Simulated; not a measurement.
## Random alloy of the polar orthorhombic (Pca2_1) HfO2-TiO2 line, x = 0.3125 (96 atoms): a reference run and its variants

The cell holds 96 atoms: 22 Hf, 64 O and 10 Ti. Its edges and angles: a = 10.375 Å, b = 9.942 Å, c = 10.001 Å, α = 90.0°, β = 90.0°, γ = 90.0°. It derives from HfO2 (polar orthorhombic (Pca2_1) HfO2-TiO2) and TiO2, repeated 2×2×2. Polar orthorhombic (Pca2_1) HfO2-TiO2: 96 atoms, 10 of 32 Hf sites given to Ti at random, cell and internal coordinates interpolated linearly between the end members (Vegard's rule); not relaxed, displaced by a Gaussian of 0.02 Å. Lattice constants are starting values near those of PBE.

Geometry: as in the input.

Reference run: Kohn-Sham DFT, PBE, PAW (set soft_2), plane waves, cutoff 420 eV, Γ point, gaussian smearing of 0.025 eV.

```
r.m.s. force component                           : 0.7451 eV/Å
pressure                                         : 4.791 GPa
gap (highest filled to lowest empty level) : 2.051 eV
SCF cycles                                       : 11
time                                             : 14 s on 4 threads of AMD EPYC 9B45 (Zen 5), shared host
```

Q: Estimate how much each variant changes the results, and its time and memory.
- functional HSE06
- functional r2SCAN (500 eV)
- functional LDA
- functional PBEsol
- hamiltonian.hubbard.double_counting = "fll" and hamiltonian.hubbard.sites = [{"species": "Ti", "l": "d", "u_eff": 1.0}]

Differences are against the plane-wave reference (Kohn-Sham DFT, PBE, PAW (set soft_2), plane waves), whose r.m.s. force component is 0.745 eV/Å. Times are for 4 threads of AMD EPYC 9B45 (Zen 5), shared host. The reference's time includes grids, which some other runs skip.

```
                                                                                                                    run  Δ force, r.m.s. (meV/Å)  share of r.m.s. force (%)  Δ pressure (GPa)  Δ gap (eV)  cycles   time  host memory (GiB)
                                                                                                              reference                        -                          -                 -           -      11   14 s                2.0
                                                                                                       functional HSE06                     92.4                       12.4             -6.84        1.51      28  4 min                5.0
                                                                                             functional r2SCAN (500 eV)                     33.7                       4.52             -5.81       0.314      12   26 s                3.6
                                                                                                         functional LDA                     71.5                       9.59             -14.3     -0.0686      12   13 s                1.9
                                                                                                      functional PBEsol                     39.0                       5.23             -7.81     -0.0189      12   13 s                2.0
hamiltonian.hubbard.double_counting = "fll" and hamiltonian.hubbard.sites = [{"species": "Ti", "l": "d", "u_eff": 1.0}]                     15.9                       2.14             0.206       0.101      16   18 s                2.1
```

Among the changes of functional, dispersion, potentials or spin set against this reference that can be judged, functional HSE06 moves the forces most, by 92 meV/Å r.m.s. (12 %). Left aside here: hamiltonian.hubbard.double_counting = "fll" and hamiltonian.hubbard.sites = [{"species": "Ti", "l": "d", "u_eff": 1.0}] (16 meV/Å). The gap changes by +1.51 eV with HSE06. 

[Logs are printed without paths, hosts, clocks, repeated set-up lines and the standing remarks that a program may print on its own settings, such as how far it seeks lower states.]

[Hosts, paths, dates, database ids (printed as entryN), source tags and the programs' standing remarks are cut or masked in the printed files.]
